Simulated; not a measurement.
# Thickness series of a Ir/BeO/Os junction, part 2 of 6

How fast does the current through Ir/BeO/Os fall with each added layer? The lower electrode is Ir fcc(111), the upper one Os hcp(0001); the barrier is BeO zinc blende(111) (whole bilayers). In the first transport cell, after relaxation, the nearest pair of electrode and barrier is Ir–O at 2.16 Å, along the normal, at the lower face and Os–Be at 2.64 Å, along the normal, at the upper one. All share a net of side 2.719 Å, which strains the lower electrode by -0.6 %, the upper one by -1.1 % and the barrier by +0.7 %, against typed lattice constants near PBE's. The first steps treat the bulk electrodes alone.

PBE DFT, plane waves, PAW files (the session's first sound run).

So far. Step 2 (Layer spacing of the electrode, 3 atoms, electrode Ir …): Little changed from the start: no atom moved by 0.005 Å and no cell edge by 0.1 %.

## (3) Layer spacing of the electrode, 2 atoms, electrode Os hcp(0001)

System of this step: Os. Symmetry: P6_3/mmc, No. 194, hexagonal system. Conventional cell: a = 2.719 Å, b = 2.719 Å, c = 4.384 Å, α = 90.00°, β = 90.00°, γ = 120.00°. Nearest to Os lie 12 Os at 2.70 to 2.72 Å.

The electrode is held to the junction's net and relaxed along the normal; its spacing is used for the ideal lead layers.

Input file input.yaml:

```yaml
crystal:
  lattice:
    - [2.719, 0.0, 0.0]
    - [-1.3595, 2.3547230729, 0.0]
    - [0.0, 0.0, 4.3843254545]
  atoms:
    - { symbol: Os, position: [0.0, 0.0, 0.0] }
    - { symbol: Os, position: [0.3333333333, 0.6666666667, 0.5] }
kpoints:
  mp_grid: { grid: [18, 18, 7] }
scf:
  occupations: { method: fermi_dirac, width: 0.1 }
  max_iter: 150
hamiltonian:
  xc: pbe
relax:
  f_tol: 0.01
  max_steps: 40
  cell: { fix: [a, b, angles] }
```

Launch:

```bash
dft run input.yaml --threads 4 --pin off --max-ram 10240MiB --backend cpu --events-out ev --progress --plain --runs-dir out
```

Numbers of over 12 decimals in the logs are rounded to 6 here.

What it wrote:

```text
[...]
Crystal: 2 atoms, lattice volume = 28.071 Å³
Basis set: ecut = 420 eV, 549 PW (Γ), exchange–correlation on 40×40×60 points (8 copies of the dense FFT grid, shifted against one another)
Bands: 20, of which v1, the nominal top of the filled ones, is band 16 counted from 1 (15 counted from 0)
Symmetry: 24 space group operations
[...]
k-points: 148 of 2268
[...]
SCF iter   1: F=—  HF=-22769.083751 eV  |F-HF|=—  |Δ(HF+E_count)|=         —  Δρ=8.83e-3  dr2=7.18e-3  ethr=1.77e-3  ⟨swp⟩=4.7  Hψ=11509  notcnv=0
[...]
SCF iter   6: F=-22769.088659 eV  HF=-22769.088659 eV  |F-HF|=9.46e-11  |Δ(HF+E_count)|=  6.98e-10  Δρ=1.16e-6  dr2=1.96e-10  ethr=1.28e-11  ⟨swp⟩=1.8  Hψ=9333  notcnv=0
SCF 1 converged in 6 iterations: F = -22769.088659 eV  dr2 = 1.96e-10
[...]
relax step   1: F+E_penalty+E_count = -22769.08865911 eV  Δ(F+E_penalty+E_count) = +0.000e0 eV  max|allowed force component| = 0.000e0 eV/Å  Δτ_max = 0.0000 Å  P = +7.024 GPa  Ω = 28.071 Å³  fix = [a, b, alpha, beta, gamma]  reactions: a +11.042, b +11.042 GPa  (6 SCF iters, dr2 threshold 1.00e-7 eV, accepted)
Crystal: 2 atoms, lattice volume = 27.978 Å³
[...]
SCF iter   1: F=—  HF=-22769.088535 eV  |F-HF|=—  |Δ(HF+E_count)|=         —  Δρ=3.32e-4  dr2=2.35e-5  ethr=3.12e-8  ⟨swp⟩=3.0  Hψ=16321  notcnv=0
eigensolver tolerance schedule calibrated: the retry pair's looser diagonalisation under-reported the residual by θ = 0.58 (0.12/decade); ethr = c·dr2/N_el runs at the constant in force after the calibration composes with the one it found (an armed cap, an earlier calibration), c = 7.5e-2
[...]
SCF iter   2: F=—  HF=-22769.088507 eV  |F-HF|=—  |Δ(HF+E_count)|=   2.86e-5  Δρ=1.29e-4  dr2=2.28e-6  ethr=3.12e-8  ⟨swp⟩=2.1  Hψ=4301  notcnv=0
[...]
SCF iter   6: F=-22769.088507 eV  HF=-22769.088507 eV  |F-HF|=1.46e-11  |Δ(HF+E_count)|=  2.55e-11  Δρ=4.15e-8  dr2=1.41e-13  ethr=1.00e-12  ⟨swp⟩=1.0  Hψ=6512  notcnv=0
SCF 2 converged in 6 iterations: F = -22769.088507 eV  dr2 = 1.41e-13
relax step   2: F+E_penalty+E_count = -22769.08850688 eV  Δ(F+E_penalty+E_count) = +1.522e-4 eV  max|allowed force component| = 5.551e-17 eV/Å  Δτ_max = 0.0000 Å  P = +8.453 GPa  Ω = 27.978 Å³  energy of the carried Pulay correction = +5.455e-5 eV  fix = [a, b, alpha, beta, gamma]  (6 SCF iters, dr2 threshold 2.00e-7 eV, rejected (line search))
Crystal: 2 atoms, lattice volume = 28.037 Å³
[...]
SCF iter   6: F=-22769.088787 eV  HF=-22769.088787 eV  |F-HF|=0.00e0  |Δ(HF+E_count)|=    0.00e0  Δρ=2.77e-8  dr2=6.77e-14  ethr=1.00e-12  ⟨swp⟩=4.0  Hψ=12449  notcnv=0
SCF 3 converged in 6 iterations: F = -22769.088787 eV  dr2 = 6.77e-14
relax step   3: F+E_penalty+E_count = -22769.08878743 eV  Δ(F+E_penalty+E_count) = -1.283e-4 eV  max|allowed force component| = 4.626e-18 eV/Å  Δτ_max = 0.0000 Å  P = +7.545 GPa  Ω = 28.037 Å³  energy of the carried Pulay correction = +2.004e-5 eV  fix = [a, b, alpha, beta, gamma]  reactions: a +11.321, b +11.321 GPa  (6 SCF iters, accepted)
[...]
SCF iter   7: F=-22769.088763 eV  HF=-22769.088763 eV  |F-HF|=0.00e0  |Δ(HF+E_count)|=  7.28e-12  Δρ=1.12e-9  dr2=1.09e-16  ethr=1.00e-12  ⟨swp⟩=2.0  Hψ=7319  notcnv=0
SCF 4 converged in 7 iterations: F = -22769.088763 eV  dr2 = 1.09e-16
relax step   4: F+E_penalty+E_count = -22769.08876260 eV  Δ(F+E_penalty+E_count) = +2.484e-5 eV  max|allowed force component| = 1.388e-17 eV/Å  Δτ_max = 0.0000 Å  P = +7.547 GPa  Ω = 28.037 Å³  fix = [a, b, alpha, beta, gamma]  reactions: a +11.322, b +11.322 GPa  stress off target by 5.25e-3 GPa on what of the cell is left free  SCF on the basis re-selected at this cell (its energy is not comparable with the rows above)  (7 SCF iters)
[...]
SCF converged after 7 iterations
Free energy (F): -22769.088763 eV
[...]
Internal energy: -22769.047332 eV  (E = F + TS)
E sigma→0 (E₀):  -22769.068047 eV
Entropy (-TS):   -0.041431 eV (-20.715 meV/atom)
Fermi energy:    25.972520 eV
[...]
--- Stress (GPa, compression-positive) ---
       11.322476      -0.000000       0.000000
       -0.000000      11.322476       0.000000
        0.000000       0.000000      -0.005253
  P = ⅓ Tr σ = 7.5466 GPa (75.466 kbar)
--- Relaxed structure (3 steps of the walk, 2 accepted, 1 SCFs on fresh bases) ---
[...]
cell:  # Å, volume = 28.0367 Å³
    - [2.719000, 0, 0.0]
    - [-1.359500, 2.354723, 0.0]
    - [0.0, 0.0, 4.379023]
  atoms:
    - { symbol: Os, position: [9.25185853962003e-18, -5.08852219630634e-17, 0.0] }
    - { symbol: Os, position: [0.333333, 0.666667, 0.500000] }
```

Wall time 6.6 s (4 threads of Intel Xeon Platinum 8259CL at 2.50GHz (Skylake/Cascade Lake), shared host); peak memory 0.45 GiB.

The steps of the relaxation:

| step | energy less that of the first step (eV) | largest force component (eV/Å) | pressure (GPa) | volume (Å³) |
| --- | --- | --- | --- | --- |
| 1 | 0.0000 | 0.0000 | 7.02 | 28.07 |
| 2 | 0.0002 | 0.0000 | 8.45 | 27.98 |
| 3 | -0.0001 | 0.0000 | 7.54 | 28.04 |
| 4* | -0.0001 | 0.0000 | 7.55 | 28.04 |

Relaxation steps marked * repeat the geometry before them on a plane-wave basis chosen anew for their cell, so energy and pressure can jump there. Relaxation step 2 was tried and not accepted.

Forces are held to the 24 operations that the run works with; a distortion that breaks them can't arise in this run.

| conventional cell, symmetrised | before | after | change |
| --- | --- | --- | --- |
| a (Å) | 2.719 | 2.719 | +0.0 % |
| b (Å) | 2.719 | 2.719 | +0.0 % |
| c (Å) | 4.384 | 4.379 | -0.1 % |
| volume (Å³/atom) | 14.04 | 14.02 | -0.1 % |

Final coordinates:

```
Os
1.0
     2.71900    0.00000    0.00000
    -1.35950    2.35472    0.00000
     0.00000    0.00000    4.37902
Os
2
Cartesian
  0.0000 0.0000 0.0000
  0.0000 1.5698 2.1895
```

Numbers from this step:

| Quantity | Value |
| --- | --- |
| free energy | -22769.0888 eV |
| Fermi energy | 25.97 eV |
| pressure | 7.547 GPa |

## (4) Relaxation

System of this step: Ir/BeO/Os. The cell holds 16 atoms: 4 Ir, 4 O, 4 Be and 4 Os. Cell: a = 2.719 Å, b = 2.719 Å, c = 41.014 Å, α = 90.0°, β = 90.0°, γ = 120.0°. Vacuum lies along c.

The starting distances are typed guesses, too rough for a quantity that is exponential in distance. A short slab in vacuum serves: only the barrier and the layers next to it are taken over, and later cells can add or drop layers in the barrier's middle. The dipole correction removes the field that unlike faces would set up across the vacuum.

Input file input.yaml:

```yaml
crystal:
  lattice:
    - [2.719, 0.0, 0.0]
    - [-1.3595, 2.3547230729, 0.0]
    - [0.0, 0.0, 41.0141794107]
  atoms:
    - { symbol: Ir, position: [0.0, 0.0, 0.1950544937] }
    - { symbol: Ir, position: [0.33333333, 0.66666667, 0.2497758001] }
    - { symbol: Ir, position: [0.66666667, 0.33333333, 0.3044971065] }
    - { symbol: Ir, position: [0.0, 0.0, 0.3592184129] }
    - { symbol: O, position: [0.0, 0.0, 0.4109078538] }
    - { symbol: Be, position: [0.33333333, 0.66666667, 0.4242890474] }
    - { symbol: O, position: [0.33333333, 0.66666667, 0.4644326283] }
    - { symbol: Be, position: [0.66666667, 0.33333333, 0.4778138219] }
    - { symbol: O, position: [0.66666667, 0.33333333, 0.5179574028] }
    - { symbol: Be, position: [0.0, 0.0, 0.5313385965] }
    - { symbol: O, position: [0.0, 0.0, 0.5714821774] }
    - { symbol: Be, position: [0.33333333, 0.66666667, 0.584863371] }
    - { symbol: Os, position: [0.33333333, 0.66666667, 0.6445988097] }
    - { symbol: Os, position: [0.0, 0.0, 0.6980477086] }
    - { symbol: Os, position: [0.33333333, 0.66666667, 0.7514966074] }
    - { symbol: Os, position: [0.0, 0.0, 0.8049455063] }
kpoints:
  mp_grid: { grid: [12, 12, 1] }
scf:
  occupations: { method: fermi_dirac, width: 0.1 }
  max_iter: 150
hamiltonian:
  xc: pbe
efield:
  axis: 3
  dipole_correction: true
relax:
  f_tol: 0.04
  max_steps: 60
output:
  forces: true
```

What it wrote:

```text
[...]
Crystal: 16 atoms, lattice volume = 262.593 Å³
Basis set: ecut = 420 eV, 5183 PW (Γ), exchange–correlation on 40×40×576 points (8 copies of the dense FFT grid, shifted against one another)
Bands: 99, of which v1, the nominal top of the filled ones, is band 82 counted from 1 (81 counted from 0)
Symmetry: 6 space group operations
[...]
k-points: 19 of 144 (time reversal used)
[...]
SCF iter   1: F=—  HF=-95928.441037 eV  |F-HF|=—  |Δ(HF+E_count)|=         —  Δρ=3.46e-2  dr2=3.56e2  ethr=1.77e-3  p=-0.045 e·Å  D=-3.09e-2 V/Å  ΔV_dip=1.27 eV  dr2_dipole=4.89e2  V_vac-E_F(+/−)=6.20/4.90 eV  ⟨swp⟩=7.4  Hψ=8247  notcnv=0  defer=33
efield: sawtooth ramp at fractional position 0.9500 (placed from the atoms, in the widest stretch of the axis that holds none; the zero of the levels goes with the place), width 0.1000; the density the first Hamiltonian is built on has a dipole p = -0.045 e·Å; the dipole correction subtracts the counter field D = -3.09e-2 V/Å, which shifts the + side's vacuum level by +1.27 eV against the − side's; the planar-averaged density in the ramp window peaks in size at 2.9e-4 e/Å³
[...]
SCF iter   2: F=—  HF=-95927.425551 eV  |F-HF|=—  |Δ(HF+E_count)|=    1.02e0  Δρ=7.02e-3  dr2=2.84e0  ethr=1.77e-3  p=-0.007 e·Å  D=-5.10e-3 V/Å  ΔV_dip=0.21 eV  dr2_dipole=3.48e0  V_vac-E_F(+/−)=5.62/5.41 eV  ⟨swp⟩=2.2  Hψ=2306  notcnv=0  defer=45
[...]
SCF iter   8: F=-95927.400621 eV  HF=-95927.400626 eV  |F-HF|=4.79e-6  |Δ(HF+E_count)|=   1.70e-6  Δρ=3.93e-5  dr2=7.52e-6  ethr=2.44e-8  p=0.005 e·Å  D=3.40e-3 V/Å  ΔV_dip=-0.14 eV  dr2_dipole=7.27e-7  V_vac-E_F(+/−)=5.42/5.56 eV  ⟨swp⟩=4.5  Hψ=5815  notcnv=0
SCF 1 converged in 8 iterations: F = -95927.400621 eV  dr2 = 7.52e-6
[...]
relax step   1: F+E_penalty+E_count = -95927.40062076 eV  Δ(F+E_penalty+E_count) = +0.000e0 eV  max|allowed force component| = 8.862e-1 eV/Å  Δτ_max = 0.0000 Å  (8 SCF iters, dr2 threshold 4.00e-5 eV, accepted)
[...]
SCF iter   1: F=—  HF=-95927.499891 eV  |F-HF|=—  |Δ(HF+E_count)|=         —  Δρ=1.45e-2  dr2=3.70e0  ethr=2.27e-3  p=0.005 e·Å  D=3.40e-3 V/Å  ΔV_dip=-0.14 eV  dr2_dipole=5.87e-2  V_vac-E_F(+/−)=5.32/5.46 eV  ⟨swp⟩=1.0  Hψ=7448  notcnv=0  defer=23
efield: sawtooth ramp at fractional position 0.9500 (handed on by an earlier solve), width 0.1000; the density the first Hamiltonian is built on has a dipole p = 0.005 e·Å; the dipole correction subtracts the counter field D = 3.40e-3 V/Å, which shifts the + side's vacuum level by -0.14 eV against the − side's; the planar-averaged density in the ramp window peaks in size at 1.1e-5 e/Å³
[...]
SCF iter   2: F=—  HF=-95927.412888 eV  |F-HF|=—  |Δ(HF+E_count)|=   8.70e-2  Δρ=6.33e-3  dr2=3.05e-1  ethr=2.25e-3  p=0.007 e·Å  D=4.72e-3 V/Å  ΔV_dip=-0.19 eV  dr2_dipole=1.14e-1  V_vac-E_F(+/−)=5.25/5.44 eV  ⟨swp⟩=2.7  Hψ=2718  notcnv=0  defer=23
[...]
SCF iter   8: F=-95927.358340 eV  HF=-95927.358343 eV  |F-HF|=3.01e-6  |Δ(HF+E_count)|=   1.12e-6  Δρ=2.57e-5  dr2=4.64e-6  ethr=2.99e-8  p=0.007 e·Å  D=4.83e-3 V/Å  ΔV_dip=-0.20 eV  dr2_dipole=1.11e-8  V_vac-E_F(+/−)=5.32/5.52 eV  ⟨swp⟩=5.0  Hψ=6342  notcnv=0
SCF 2 converged in 8 iterations: F = -95927.358340 eV  dr2 = 4.64e-6
relax step   2: F+E_penalty+E_count = -95927.35833981 eV  Δ(F+E_penalty+E_count) = +4.228e-2 eV  max|allowed force component| = 1.450e0 eV/Å  Δτ_max = 0.1939 Å  (8 SCF iters, dr2 threshold 4.91e-5 eV, rejected (line search))
[...]
SCF iter  10: F=-95927.519773 eV  HF=-95927.519773 eV  |F-HF|=2.77e-8  |Δ(HF+E_count)|=   1.54e-7  Δρ=2.33e-6  dr2=5.32e-8  ethr=6.10e-11  p=0.006 e·Å  D=4.05e-3 V/Å  ΔV_dip=-0.17 eV  dr2_dipole=9.38e-9  V_vac-E_F(+/−)=5.38/5.54 eV  ⟨swp⟩=5.7  Hψ=7011  notcnv=0
SCF 3 converged in 10 iterations: F = -95927.519773 eV  dr2 = 5.32e-8
relax step   3: F+E_penalty+E_count = -95927.51977311 eV  Δ(F+E_penalty+E_count) = -1.192e-1 eV  max|allowed force component| = 3.391e-1 eV/Å  Δτ_max = 0.0941 Å  (10 SCF iters, accepted)
[...]
relax step   4: F+E_penalty+E_count = -95927.52936028 eV  Δ(F+E_penalty+E_count) = -9.587e-3 eV  max|allowed force component| = 1.980e-1 eV/Å  Δτ_max = 0.0412 Å  (7 SCF iters, dr2 threshold 7.19e-6 eV, accepted)
[...]
relax step   5: F+E_penalty+E_count = -95927.53545924 eV  Δ(F+E_penalty+E_count) = -6.099e-3 eV  max|allowed force component| = 1.373e-1 eV/Å  Δτ_max = 0.0238 Å  (7 SCF iters, dr2 threshold 5.74e-6 eV, accepted)
[...]
relax step   6: F+E_penalty+E_count = -95927.53586727 eV  Δ(F+E_penalty+E_count) = -4.080e-4 eV  max|allowed force component| = 9.677e-2 eV/Å  Δτ_max = 0.0073 Å  (5 SCF iters, dr2 threshold 6.43e-6 eV, accepted)
[...]
relax step   7: F+E_penalty+E_count = -95927.53629453 eV  Δ(F+E_penalty+E_count) = -4.273e-4 eV  max|allowed force component| = 6.729e-2 eV/Å  Δτ_max = 0.0067 Å  (6 SCF iters, dr2 threshold 4.51e-6 eV, accepted)
[...]
relax step   8: F+E_penalty+E_count = -95927.53660226 eV  Δ(F+E_penalty+E_count) = -3.077e-4 eV  max|allowed force component| = 1.852e-2 eV/Å  Δτ_max = 0.0055 Å  (6 SCF iters, dr2 threshold 2.19e-6 eV, accepted)
[...]
SCF iter   4: F=-95927.536603 eV  HF=-95927.536603 eV  |F-HF|=1.32e-8  |Δ(HF+E_count)|=   7.86e-9  Δρ=2.72e-6  dr2=4.32e-8  ethr=6.10e-11  p=0.006 e·Å  D=3.93e-3 V/Å  ΔV_dip=-0.16 eV  dr2_dipole=2.12e-9  V_vac-E_F(+/−)=5.38/5.54 eV  ⟨swp⟩=5.0  Hψ=6647  notcnv=0
SCF 9 converged in 4 iterations: F = -95927.536603 eV  dr2 = 4.32e-8
relax step   9: F+E_penalty+E_count = -95927.53660303 eV  Δ(F+E_penalty+E_count) = -7.644e-7 eV  max|allowed force component| = 1.860e-2 eV/Å  Δτ_max = 0.0000 Å  (4 SCF iters, accepted)
SCF converged after 4 iterations
Free energy (F): -95927.536603 eV
[...]
Internal energy: -95927.269261 eV  (E = F + TS)
E sigma→0 (E₀):  -95927.402932 eV
Entropy (-TS):   -0.267342 eV (-16.709 meV/atom)
Fermi energy:    11.042854 eV
Dipole field:    D = 0.003985 V/Å  (p = 0.005784 e·Å, saw-weighted, corrected)
Work function:   Φ+ = 5.3794 eV   Φ− = 5.5429 eV
Levels:          The Fermi level and band energies are counted from a zero that moves with the ramp; work functions are not
[...]
--- Forces (eV/Å), atoms counted from 1 ---
  atom   1  Ir    -0.00000000    -0.00000000     0.00115028
  atom   2  Ir     0.00000000    -0.00000000    -0.00059838
  atom   3  Ir     0.00000000    -0.00000000     0.00089445
  atom   4  Ir    -0.00000000     0.00000000    -0.00253435
  atom   5  O     -0.00000000    -0.00000000     0.00050783
  atom   6  Be     0.00000000    -0.00000000     0.00761831
  atom   7  O      0.00000000    -0.00000000    -0.01272351
  atom   8  Be     0.00000000    -0.00000000     0.00254914
  atom   9  O      0.00000000    -0.00000000    -0.00571854
  atom  10  Be    -0.00000000    -0.00000000    -0.00541061
  atom  11  O      0.00000000    -0.00000000     0.01859826
  atom  12  Be     0.00000000    -0.00000000    -0.00127644
  atom  13  Os    -0.00000000     0.00000000    -0.00152259
  atom  14  Os     0.00000000    -0.00000000    -0.00059788
  atom  15  Os     0.00000000     0.00000000     0.00032749
  atom  16  Os    -0.00000000    -0.00000000    -0.00125384
  max |Σ_I F_I| component: 9.63e-6 eV/Å
--- Relaxed structure (9 steps of the walk, 8 accepted, 0 SCFs on fresh bases) ---
  F+E_penalty+E_count = -95927.53660303 eV   max|allowed force component| = 1.860e-2 eV/Å
  atoms:
    - { symbol: Ir, position: [-3.777274304736449e-17, 3.6978011121604e-17, 0.196130] }
    - { symbol: Ir, position: [0.333333, 0.666667, 0.249810] }
    - { symbol: Ir, position: [0.666667, 0.333333, 0.304389] }
    - { symbol: Ir, position: [-4.161350981298896e-17, 3.525727665059625e-17, 0.357625] }
    - { symbol: O, position: [-4.0117826434708874e-17, 3.592737043753346e-17, 0.410354] }
    - { symbol: Be, position: [0.333333, 0.666667, 0.422053] }
    - { symbol: O, position: [0.333333, 0.666667, 0.463239] }
    - { symbol: Be, position: [0.666667, 0.333333, 0.476133] }
    - { symbol: O, position: [0.666667, 0.333333, 0.517043] }
    - { symbol: Be, position: [-4.134878466692288e-17, 3.5375878406957886e-17, 0.529929] }
    - { symbol: O, position: [-4.0125138762398494e-17, 3.592409437962974e-17, 0.570923] }
    - { symbol: Be, position: [0.333333, 0.666667, 0.583910] }
    - { symbol: Os, position: [0.333333, 0.666667, 0.648283] }
    - { symbol: Os, position: [-3.5196425734784047e-17, 3.813224887633796e-17, 0.700914] }
    - { symbol: Os, position: [0.333333, 0.666667, 0.753961] }
    - { symbol: Os, position: [-3.7768961568922804e-17, 3.6979705293810495e-17, 0.806024] }
```

Wall time 92 s (4 threads); peak memory 1.1 GiB; 5.6 min of CPU time.

This run has no spin polarisation, although Ir and Os can carry a moment.

The steps of the relaxation:

| step | energy less that of the first step (eV) | largest force component (eV/Å) |
| --- | --- | --- |
| 1 | 0.0000 | 0.8862 |
| 2 | 0.0423 | 1.4501 |
| 3 | -0.1192 | 0.3391 |
| 4 | -0.1287 | 0.1980 |
| 5 | -0.1348 | 0.1373 |
| 6 | -0.1352 | 0.0968 |
| 7 | -0.1357 | 0.0673 |
| 8 | -0.1360 | 0.0185 |
| 9 | -0.1360 | 0.0186 |

Relaxation step 2 was tried and not accepted.

Forces are held to the 6 operations that the run works with; a distortion that breaks them can't arise in this run.

The atoms that moved most (Å):

| atom | dx | dy | dz | length |
| --- | --- | --- | --- | --- |
| Os13 | 0.000 | 0.000 | 0.151 | 0.151 |
| Os14 | 0.000 | 0.000 | 0.118 | 0.118 |
| Os15 | 0.000 | 0.000 | 0.101 | 0.101 |
| Be6 | 0.000 | 0.000 | -0.092 | 0.092 |
| Be8 | 0.000 | 0.000 | -0.069 | 0.069 |
| Ir4 | 0.000 | 0.000 | -0.065 | 0.065 |
| Be10 | 0.000 | 0.000 | -0.058 | 0.058 |
| O7 | 0.000 | 0.000 | -0.049 | 0.049 |

Final coordinates:

```cif
data_structure
_symmetry_space_group_name_H-M 'P 1'
_symmetry_Int_Tables_number 1
_cell_length_a 2.7190
_cell_length_b 2.7190
_cell_length_c 41.0142
_cell_angle_alpha 90.000
_cell_angle_beta 90.000
_cell_angle_gamma 120.000
_cell_volume 262.59
loop_
_atom_site_label
_atom_site_type_symbol
_atom_site_fract_x
_atom_site_fract_y
_atom_site_fract_z
_atom_site_occupancy
Ir1 Ir 0.00000 0.00000 0.19613 1
Ir2 Ir 0.33333 0.66667 0.24981 1
Ir3 Ir 0.66667 0.33333 0.30439 1
Ir4 Ir 0.00000 0.00000 0.35762 1
O5 O 0.00000 0.00000 0.41035 1
Be6 Be 0.33333 0.66667 0.42205 1
O7 O 0.33333 0.66667 0.46324 1
Be8 Be 0.66667 0.33333 0.47613 1
O9 O 0.66667 0.33333 0.51704 1
Be10 Be 0.00000 0.00000 0.52993 1
O11 O 0.00000 0.00000 0.57092 1
Be12 Be 0.33333 0.66667 0.58391 1
Os13 Os 0.33333 0.66667 0.64828 1
Os14 Os 0.00000 0.00000 0.70091 1
Os15 Os 0.33333 0.66667 0.75396 1
Os16 Os 0.00000 0.00000 0.80602 1
```

This step gave:

```
free energy               : -95927.5366 eV
Fermi energy              : 11.04 eV
work function, upper face : 5.379 eV
work function, lower face : 5.543 eV
dipole moment             : 0.005784 e·Å
dipole field              : 0.003985 V/Å
```

The largest force component on a free atom ends at 0.019 eV/Å. The work functions of the outer faces are 5.54 and 5.38 eV.

(Continued in part 3 of 6.)

[Logs are printed without paths, hosts, clocks, repeated set-up lines and the standing remarks that a program may print on its own settings, such as how far it seeks lower states.]

[Hosts, paths, dates, database ids (printed as entryN), source tags and the programs' standing remarks are cut or masked in the printed files.]
